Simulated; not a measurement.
Computed results, one entry a study.

```
! title: 4-layer 1T-CaCl2 (AA) in a perpendicular field
! method: plane-wave DFT, PBE-D3(BJ), built-in PAW (set soft_1); PAW set soft_1 (and 1 further level or step)
! program: unnamed code
! settings of one run: cutoff 420 eV, 12×12×1 k-mesh, smearing width 0.02585 eV, 4 layers, stack 4-layer 1T-CaCl2 (AA), PAW set soft 1
! cost: 6 runs, 7 min in all on 4 threads of Arm Neoverse V2, shared host (the runs of this entry)
! notes: The program’s warnings: xc potential rough in thin density. Semilocal functionals give gaps that are too small, and excitons are not included.
! gap without field: 5.33 eV
! ionisation energy, upper face: 7.90 eV
! electron affinity, upper face: 2.57 eV
! equivalent conductor thickness, atoms held: 14.2 Å
CELL_PARAMETERS angstrom
4.07684 0.00000 0.00000
-2.03842 3.53065 0.00000
0.00000 0.00000 38.06899
ATOMIC_POSITIONS crystal
Cl 0.66667 0.33333 0.23641
Ca 0.00000 0.00000 0.27358
Cl 0.33333 0.66667 0.31054
Cl 0.66667 0.33333 0.38771
Ca 0.00000 0.00000 0.42462
Cl 0.33333 0.66667 0.46152
Cl 0.66667 0.33333 0.53848
Ca 0.00000 0.00000 0.57538
Cl 0.33333 0.66667 0.61229
Cl 0.66667 0.33333 0.68946
Ca 0.00000 0.00000 0.72642
Cl 0.33333 0.66667 0.76359
```

[Logs are printed without paths, hosts, clocks, repeated set-up lines and the standing remarks that a program may print on its own settings, such as how far it seeks lower states.]

[Hosts, paths, dates, database ids (printed as entryN), source tags and the programs' standing remarks are cut or masked in the printed files.]

[Maps of the electrostatic potential energy from the program leave out the sawtooth potential of an applied field or a dipole correction, so their vacuum need not be flat; planar profiles and work functions include it.]
